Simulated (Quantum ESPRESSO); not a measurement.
# Ga2S2, 1 layer, stepped through biaxial strain, part 5 of 8

Wanted: a table for Ga2S2, 1 layer against biaxial strain, and what can be fitted to it.

Quantum ESPRESSO 7.5; plane-wave DFT, PBE, GBRV ultrasoft pseudopotentials.

So far. Step 3 (Relaxation with pw.x, -4 %): The relaxation lowers the energy by 12 meV an atom. Step 6 (Bands along a path, -4 %): Along this path the valence top lies between K and Γ and the conduction bottom at K.

### 7. Relaxation with pw.x, -3 %

Input file m1.relax.in:

```
&control
  prefix = 'm1.relax'
  outdir = './out'
  pseudo_dir = './pseudo'
  nstep = 40
  forc_conv_thr = 0.0003
  calculation = 'relax'
  tstress = .true.
/
&system
  ibrav = 0
  nat = 4
  ntyp = 2
  ecutwfc = 50
  ecutrho = 250
  occupations = 'smearing'
  smearing = 'fd'
  degauss = 0.002
/
&electrons
  conv_thr = 1e-09
  mixing_beta = 0.4
  electron_maxstep = 120
  mixing_mode = 'plain'
/
&ions
/
ATOMIC_SPECIES
  S   32.0600  s_pbe_v1.4.uspp.F.UPF
  Ga  69.7230  ga_pbe_v1.4.uspp.F.UPF
CELL_PARAMETERS angstrom
  3.51493024516000 0.00000000000000 0.00000000000000
  -1.75746512258000 3.04401888503000 0.00000000000000
  0.00000000000000 0.00000000000000 19.43875161000000
ATOMIC_POSITIONS crystal
  S   0.333333333300 0.666666666700 0.380485832200
  Ga  0.000000000000 0.000000000000 0.436426763900
  Ga  0.000000000000 0.000000000000 0.563573236100
  S   0.333333333300 0.666666666700 0.619514167800
K_POINTS automatic
  12 12 1 0 0 0
```

Run with:

```bash
$ OMP_NUM_THREADS=1 mpirun -n 4 pw.x -nk 4 -in m1.relax.in > m1.relax.out
```

What it wrote:

```text
[banner, memory and clock lines left out]
Program PWSCF v.7.5 starts
[...]
Message from routine setup:
[...]
number of electrons       =        50.00
     number of Kohn-Sham states=           30
     kinetic-energy cutoff     =      50.0000  Ry
     charge density cutoff     =     250.0000  Ry
[...]
number of k points=    19  Fermi-Dirac smearing, width (Ry)=  0.0020
[...]
Dense  grid:    93641 G-vectors     FFT dimensions: (  36,  36, 192)
[...]
negative rho (up, down):  1.374E-04 0.000E+00
     Starting wfcs are   32 randomized atomic wfcs
[...]
negative rho (up, down):  6.417E-05 0.000E+00
[...]
estimated scf accuracy    <       8.94705356 Ry
[...]
negative rho (up, down):  7.278E-05 0.000E+00
[...]
estimated scf accuracy    <       1.21794651 Ry
[...]
negative rho (up, down):  1.161E-04 0.000E+00
[...]
estimated scf accuracy    <       0.18225192 Ry
[...]
negative rho (up, down):  9.844E-05 0.000E+00
[...]
estimated scf accuracy    <       0.02031298 Ry
[...]
negative rho (up, down):  1.024E-04 0.000E+00
[...]
estimated scf accuracy    <       0.01087870 Ry
[...]
negative rho (up, down):  8.917E-05 0.000E+00
[...]
estimated scf accuracy    <       0.00078634 Ry
[...]
negative rho (up, down):  7.848E-05 0.000E+00
[...]
estimated scf accuracy    <       0.00012153 Ry
[...]
negative rho (up, down):  7.486E-05 0.000E+00
[...]
estimated scf accuracy    <       0.00001241 Ry
[...]
negative rho (up, down):  7.293E-05 0.000E+00
[...]
estimated scf accuracy    <       0.00000303 Ry
[...]
negative rho (up, down):  7.205E-05 0.000E+00
[...]
estimated scf accuracy    <       0.00000015 Ry
[...]
negative rho (up, down):  7.169E-05 0.000E+00
[...]
estimated scf accuracy    <       0.00000022 Ry
[...]
negative rho (up, down):  7.156E-05 0.000E+00
[...]
estimated scf accuracy    <       0.00000003 Ry
[...]
negative rho (up, down):  7.146E-05 0.000E+00
[...]
the Fermi energy is     0.5179 ev
!    total energy              =    -879.06869307 Ry
     estimated scf accuracy    <          1.2E-10 Ry
     smearing contrib. (-TS)   =       0.00000000 Ry
     internal energy E=F+TS    =    -879.06869307 Ry
[...]
one-electron contribution =   -3292.49201622 Ry
     hartree contribution      =    1649.25064687 Ry
     xc contribution           =    -114.07830307 Ry
     ewald contribution        =     878.25097935 Ry
     convergence has been achieved in  13 iterations
     negative rho (up, down):  7.146E-05 0.000E+00
[...]
Total force =     0.038099     Total SCF correction =     0.000097
[...]
negative rho (up, down):  7.146E-05 0.000E+00
[...]
negative rho (up, down):  7.602E-05 0.000E+00
[...]
negative rho (up, down):  7.296E-05 0.000E+00
[...]
estimated scf accuracy    <       0.00018345 Ry
[...]
negative rho (up, down):  7.547E-05 0.000E+00
[...]
estimated scf accuracy    <       0.00012183 Ry
[...]
negative rho (up, down):  7.145E-05 0.000E+00
[...]
estimated scf accuracy    <       0.00000321 Ry
[...]
negative rho (up, down):  7.168E-05 0.000E+00
[...]
estimated scf accuracy    <       0.00000119 Ry
[...]
negative rho (up, down):  7.180E-05 0.000E+00
[...]
estimated scf accuracy    <       0.00000007 Ry
[...]
negative rho (up, down):  7.093E-05 0.000E+00
[...]
estimated scf accuracy    <       0.00000002 Ry
[...]
negative rho (up, down):  7.052E-05 0.000E+00
[...]
estimated scf accuracy    <          2.9E-09 Ry
[...]
negative rho (up, down):  7.012E-05 0.000E+00
[...]
the Fermi energy is     0.4751 ev
!    total energy              =    -879.06977580 Ry
     estimated scf accuracy    <          2.1E-10 Ry
     smearing contrib. (-TS)   =       0.00000000 Ry
     internal energy E=F+TS    =    -879.06977580 Ry
[...]
one-electron contribution =   -3295.39005670 Ry
     hartree contribution      =    1650.68616389 Ry
     xc contribution           =    -114.06447069 Ry
     ewald contribution        =     879.69858770 Ry
     convergence has been achieved in   8 iterations
     negative rho (up, down):  7.012E-05 0.000E+00
[...]
Total force =     0.019260     Total SCF correction =     0.000069
[...]
negative rho (up, down):  7.012E-05 0.000E+00
[...]
negative rho (up, down):  7.322E-05 0.000E+00
[...]
negative rho (up, down):  7.093E-05 0.000E+00
[...]
estimated scf accuracy    <       0.00008212 Ry
[...]
negative rho (up, down):  7.210E-05 0.000E+00
[...]
estimated scf accuracy    <       0.00004634 Ry
[...]
negative rho (up, down):  7.051E-05 0.000E+00
[...]
estimated scf accuracy    <       0.00000311 Ry
[...]
negative rho (up, down):  7.033E-05 0.000E+00
[...]
estimated scf accuracy    <       0.00000042 Ry
[...]
negative rho (up, down):  7.017E-05 0.000E+00
[...]
estimated scf accuracy    <       0.00000005 Ry
[...]
negative rho (up, down):  6.959E-05 0.000E+00
[...]
estimated scf accuracy    <       0.00000002 Ry
[...]
negative rho (up, down):  6.935E-05 0.000E+00
[...]
estimated scf accuracy    <          9.4E-10 Ry
[...]
negative rho (up, down):  6.924E-05 0.000E+00
[...]
estimated scf accuracy    <          2.7E-10 Ry
[...]
negative rho (up, down):  6.916E-05 0.000E+00
[...]
the Fermi energy is     0.4235 ev
!    total energy              =    -879.07019298 Ry
     estimated scf accuracy    <          4.8E-12 Ry
     smearing contrib. (-TS)   =       0.00000000 Ry
     internal energy E=F+TS    =    -879.07019298 Ry
[...]
one-electron contribution =   -3295.65856589 Ry
     hartree contribution      =    1650.80739179 Ry
     xc contribution           =    -114.04913305 Ry
     ewald contribution        =     879.83011418 Ry
     convergence has been achieved in   9 iterations
     negative rho (up, down):  6.916E-05 0.000E+00
[...]
Total force =     0.008491     Total SCF correction =     0.000003
[...]
negative rho (up, down):  6.916E-05 0.000E+00
[...]
negative rho (up, down):  6.896E-05 0.000E+00
[...]
negative rho (up, down):  6.907E-05 0.000E+00
[...]
estimated scf accuracy    <       0.00001998 Ry
[...]
negative rho (up, down):  6.926E-05 0.000E+00
[...]
estimated scf accuracy    <       0.00001405 Ry
[...]
negative rho (up, down):  6.930E-05 0.000E+00
[...]
estimated scf accuracy    <       0.00000031 Ry
[...]
negative rho (up, down):  6.936E-05 0.000E+00
[...]
estimated scf accuracy    <       0.00000011 Ry
[...]
negative rho (up, down):  6.939E-05 0.000E+00
[...]
estimated scf accuracy    <          8.5E-09 Ry
[...]
negative rho (up, down):  6.940E-05 0.000E+00
[...]
estimated scf accuracy    <          3.0E-09 Ry
[...]
negative rho (up, down):  6.940E-05 0.000E+00
[...]
estimated scf accuracy    <          3.9E-10 Ry
[...]
negative rho (up, down):  6.941E-05 0.000E+00
[...]
estimated scf accuracy    <          6.8E-11 Ry
[...]
negative rho (up, down):  6.942E-05 0.000E+00
[...]
the Fermi energy is     0.4139 ev
!    total energy              =    -879.07026929 Ry
     estimated scf accuracy    <          1.1E-12 Ry
     smearing contrib. (-TS)   =       0.00000000 Ry
     internal energy E=F+TS    =    -879.07026929 Ry
[...]
one-electron contribution =   -3293.10263232 Ry
     hartree contribution      =    1649.53020706 Ry
     xc contribution           =    -114.04578685 Ry
     ewald contribution        =     878.54794281 Ry
     convergence has been achieved in   9 iterations
     negative rho (up, down):  6.942E-05 0.000E+00
[...]
Total force =     0.007948     Total SCF correction =     0.000006
[...]
negative rho (up, down):  6.942E-05 0.000E+00
[...]
WARNING: bfgs curvature condition failed, Theta= 0.984
[...]
negative rho (up, down):  6.919E-05 0.000E+00
[...]
negative rho (up, down):  6.930E-05 0.000E+00
[...]
estimated scf accuracy    <       0.00004675 Ry
[...]
negative rho (up, down):  6.974E-05 0.000E+00
[...]
estimated scf accuracy    <       0.00003398 Ry
[...]
negative rho (up, down):  6.962E-05 0.000E+00
[...]
estimated scf accuracy    <       0.00000049 Ry
[...]
negative rho (up, down):  6.979E-05 0.000E+00
[...]
estimated scf accuracy    <       0.00000024 Ry
[...]
negative rho (up, down):  6.982E-05 0.000E+00
[...]
estimated scf accuracy    <       0.00000001 Ry
[...]
negative rho (up, down):  6.980E-05 0.000E+00
[...]
estimated scf accuracy    <          4.1E-09 Ry
[...]
negative rho (up, down):  6.979E-05 0.000E+00
[...]
estimated scf accuracy    <          3.1E-10 Ry
[...]
negative rho (up, down):  6.980E-05 0.000E+00
[...]
estimated scf accuracy    <          4.3E-11 Ry
[...]
negative rho (up, down):  6.981E-05 0.000E+00
[...]
the Fermi energy is     0.4058 ev
!    total energy              =    -879.07035533 Ry
     estimated scf accuracy    <          1.5E-12 Ry
     smearing contrib. (-TS)   =       0.00000000 Ry
     internal energy E=F+TS    =    -879.07035533 Ry
[...]
one-electron contribution =   -3289.49704838 Ry
     hartree contribution      =    1647.72986213 Ry
     xc contribution           =    -114.04260768 Ry
     ewald contribution        =     876.73943860 Ry
     convergence has been achieved in   9 iterations
     negative rho (up, down):  6.981E-05 0.000E+00
[...]
Total force =     0.006657     Total SCF correction =     0.000003
[...]
negative rho (up, down):  6.981E-05 0.000E+00
[...]
negative rho (up, down):  6.981E-05 0.000E+00
[...]
negative rho (up, down):  6.972E-05 0.000E+00
[...]
estimated scf accuracy    <       0.00012655 Ry
[...]
negative rho (up, down):  7.076E-05 0.000E+00
[...]
estimated scf accuracy    <       0.00008693 Ry
[...]
negative rho (up, down):  7.017E-05 0.000E+00
[...]
estimated scf accuracy    <       0.00000107 Ry
[...]
negative rho (up, down):  7.052E-05 0.000E+00
[...]
estimated scf accuracy    <       0.00000055 Ry
[...]
negative rho (up, down):  7.053E-05 0.000E+00
[...]
estimated scf accuracy    <       0.00000002 Ry
[...]
negative rho (up, down):  7.045E-05 0.000E+00
[...]
estimated scf accuracy    <          3.4E-09 Ry
[...]
negative rho (up, down):  7.039E-05 0.000E+00
[...]
estimated scf accuracy    <          1.7E-10 Ry
[...]
negative rho (up, down):  7.038E-05 0.000E+00
[...]
estimated scf accuracy    <          1.4E-11 Ry
[...]
negative rho (up, down):  7.038E-05 0.000E+00
[...]
the Fermi energy is     0.3950 ev
!    total energy              =    -879.07045611 Ry
     estimated scf accuracy    <          6.4E-13 Ry
     smearing contrib. (-TS)   =       0.00000000 Ry
     internal energy E=F+TS    =    -879.07045611 Ry
[...]
one-electron contribution =   -3283.59358225 Ry
     hartree contribution      =    1644.78267886 Ry
     xc contribution           =    -114.03817550 Ry
     ewald contribution        =     873.77862278 Ry
     convergence has been achieved in   9 iterations
     negative rho (up, down):  7.038E-05 0.000E+00
[...]
Total force =     0.004206     Total SCF correction =     0.000003
[...]
negative rho (up, down):  7.038E-05 0.000E+00
[...]
negative rho (up, down):  7.130E-05 0.000E+00
[...]
negative rho (up, down):  7.047E-05 0.000E+00
[...]
estimated scf accuracy    <       0.00032269 Ry
[...]
negative rho (up, down):  7.272E-05 0.000E+00
[...]
estimated scf accuracy    <       0.00024342 Ry
[...]
negative rho (up, down):  7.063E-05 0.000E+00
[...]
estimated scf accuracy    <       0.00000288 Ry
[...]
negative rho (up, down):  7.165E-05 0.000E+00
[...]
estimated scf accuracy    <       0.00000148 Ry
[...]
negative rho (up, down):  7.154E-05 0.000E+00
[...]
estimated scf accuracy    <       0.00000010 Ry
[...]
negative rho (up, down):  7.113E-05 0.000E+00
[...]
estimated scf accuracy    <       0.00000002 Ry
[...]
negative rho (up, down):  7.097E-05 0.000E+00
[...]
estimated scf accuracy    <          1.3E-09 Ry
[...]
negative rho (up, down):  7.091E-05 0.000E+00
[...]
estimated scf accuracy    <          1.0E-10 Ry
[...]
negative rho (up, down):  7.089E-05 0.000E+00
[...]
estimated scf accuracy    <          6.6E-11 Ry
[...]
negative rho (up, down):  7.089E-05 0.000E+00
[...]
the Fermi energy is     0.3802 ev
!    total energy              =    -879.07051688 Ry
     estimated scf accuracy    <          1.1E-12 Ry
     smearing contrib. (-TS)   =       0.00000000 Ry
     internal energy E=F+TS    =    -879.07051688 Ry
[...]
one-electron contribution =   -3274.56160819 Ry
     hartree contribution      =    1640.27386726 Ry
     xc contribution           =    -114.03195164 Ry
     ewald contribution        =     869.24917569 Ry
     convergence has been achieved in  10 iterations
     negative rho (up, down):  7.089E-05 0.000E+00
[...]
Total force =     0.000410     Total SCF correction =     0.000004
[...]
negative rho (up, down):  7.089E-05 0.000E+00
[...]
```

Elapsed: 3.5 min, on 4 MPI ranks of Arm Neoverse V1, shared host; peak memory 0.75 GiB; 14 min of CPU time.

Step by step:

```
step  energy less that of the first step (eV)  largest force (eV/Å)
   1                                   0.0000                0.4898
   2                                  -0.0147                0.3001
   3                                  -0.0204                0.1131
   4                                  -0.0214                0.1227
   5                                  -0.0226                0.1078
   6                                  -0.0240                0.0704
   7                                  -0.0248                0.0072
```

The atoms that moved most (Å):

```
atom     dx     dy      dz  length
  S1  0.000  0.000  -0.048   0.048
  S4  0.000  0.000   0.048   0.048
```

Final coordinates:

```xyz
4
Lattice="3.5149 0.0000 0.0000 -1.7575 3.0440 0.0000 0.0000 0.0000 19.4388" Properties=species:S:1:pos:R:3
S     0.0000    2.0293    7.3479
Ga    0.0000    0.0000    8.4863
Ga    0.0000    0.0000   10.9525
S     0.0000    2.0293   12.0909
```

The relaxation lowers the energy by 6 meV an atom.

Numbers from this step:

```
free energy  : -11960.3637 eV
Fermi energy : 0.3802 eV
```

### 8. SCF with pw.x, -3 %

Input file m1.scf.in:

```
&control
  prefix = 'm1.scf'
  outdir = './out'
  pseudo_dir = './pseudo'
  calculation = 'scf'
  tprnfor = .true.
/
&system
  ibrav = 0
  nat = 4
  ntyp = 2
  ecutwfc = 40
  ecutrho = 200
  occupations = 'smearing'
  smearing = 'fd'
  degauss = 0.002
  nbnd = 29
/
&electrons
  conv_thr = 1e-09
  mixing_beta = 0.4
  electron_maxstep = 120
  mixing_mode = 'plain'
/
ATOMIC_SPECIES
  S   32.0600  s_pbe_v1.4.uspp.F.UPF
  Ga  69.7230  ga_pbe_v1.4.uspp.F.UPF
CELL_PARAMETERS angstrom
  3.51493024516000 0.00000000000000 0.00000000000000
  -1.75746512258000 3.04401888503000 0.00000000000000
  0.00000000000000 0.00000000000000 19.43875161000000
ATOMIC_POSITIONS crystal
  S   0.333333333300 0.666666666700 0.378002161400
  Ga  0.000000000000 0.000000000000 0.436564027400
  Ga  0.000000000000 0.000000000000 0.563435972600
  S   0.333333333300 0.666666666700 0.621997838600
K_POINTS automatic
  12 12 1 0 0 0
```

Run with:

```bash
$ OMP_NUM_THREADS=1 mpirun -n 4 pw.x -nk 4 -in m1.scf.in > m1.scf.out
```

What it wrote:

```text
[banner, memory and clock lines left out]
Program PWSCF v.7.5 starts
[...]
Message from routine setup:
[...]
number of electrons       =        50.00
     number of Kohn-Sham states=           29
     kinetic-energy cutoff     =      40.0000  Ry
     charge density cutoff     =     200.0000  Ry
[...]
number of k points=    19  Fermi-Dirac smearing, width (Ry)=  0.0020
[...]
Dense  grid:    66879 G-vectors     FFT dimensions: (  30,  30, 180)
[...]
negative rho (up, down):  2.094E-03 0.000E+00
     Starting wfcs are   32 randomized atomic wfcs
[...]
negative rho (up, down):  1.147E-03 0.000E+00
[...]
estimated scf accuracy    <       8.64586687 Ry
[...]
negative rho (up, down):  8.397E-04 0.000E+00
[...]
estimated scf accuracy    <       1.20101637 Ry
[...]
negative rho (up, down):  6.115E-04 0.000E+00
[...]
estimated scf accuracy    <       0.21358440 Ry
[...]
negative rho (up, down):  5.029E-04 0.000E+00
[...]
estimated scf accuracy    <       0.02059122 Ry
[...]
negative rho (up, down):  4.254E-04 0.000E+00
[...]
estimated scf accuracy    <       0.01568981 Ry
[...]
negative rho (up, down):  3.757E-04 0.000E+00
[...]
estimated scf accuracy    <       0.00080946 Ry
[...]
negative rho (up, down):  3.464E-04 0.000E+00
[...]
estimated scf accuracy    <       0.00008980 Ry
[...]
negative rho (up, down):  3.291E-04 0.000E+00
[...]
estimated scf accuracy    <       0.00001804 Ry
[...]
negative rho (up, down):  3.189E-04 0.000E+00
[...]
estimated scf accuracy    <       0.00000096 Ry
[...]
negative rho (up, down):  3.127E-04 0.000E+00
[...]
estimated scf accuracy    <       0.00000037 Ry
[...]
negative rho (up, down):  3.089E-04 0.000E+00
[...]
estimated scf accuracy    <       0.00000025 Ry
[...]
negative rho (up, down):  3.067E-04 0.000E+00
[...]
estimated scf accuracy    <       0.00000002 Ry
[...]
negative rho (up, down):  3.034E-04 0.000E+00
[...]
the Fermi energy is     0.6068 ev
!    total energy              =    -879.06511864 Ry
     estimated scf accuracy    <          7.1E-10 Ry
     smearing contrib. (-TS)   =      -0.00000000 Ry
     internal energy E=F+TS    =    -879.06511864 Ry
[...]
one-electron contribution =   -3274.56297454 Ry
     hartree contribution      =    1640.28266500 Ry
     xc contribution           =    -114.03398500 Ry
     ewald contribution        =     869.24917591 Ry
     convergence has been achieved in  13 iterations
     negative rho (up, down):  3.034E-04 0.000E+00
[...]
Total force =     0.000358     Total SCF correction =     0.000078
[...]
```

The job ended after 29 s (4 MPI ranks; peak memory 0.53 GiB).

Numbers from this step:

- free energy: -11960.2902 eV
- Fermi energy: 0.6068 eV
- valence top, on the run's zero: -1.260 eV
- conduction bottom, on the run's zero: 1.488 eV
- gap by band count: 2.748 eV

(Part 5 of 8 ends here.)

[Logs are printed without paths, hosts, clocks, repeated set-up lines and the standing remarks that a program may print on its own settings, such as how far it seeks lower states.]

[Hosts, paths, dates, database ids (printed as entryN), source tags and the programs' standing remarks are cut or masked in the printed files.]

[Maps of the electrostatic potential energy from the unnamed code leave out the sawtooth potential of an applied field or a dipole correction, so their vacuum need not be flat; planar profiles and work functions include it.]
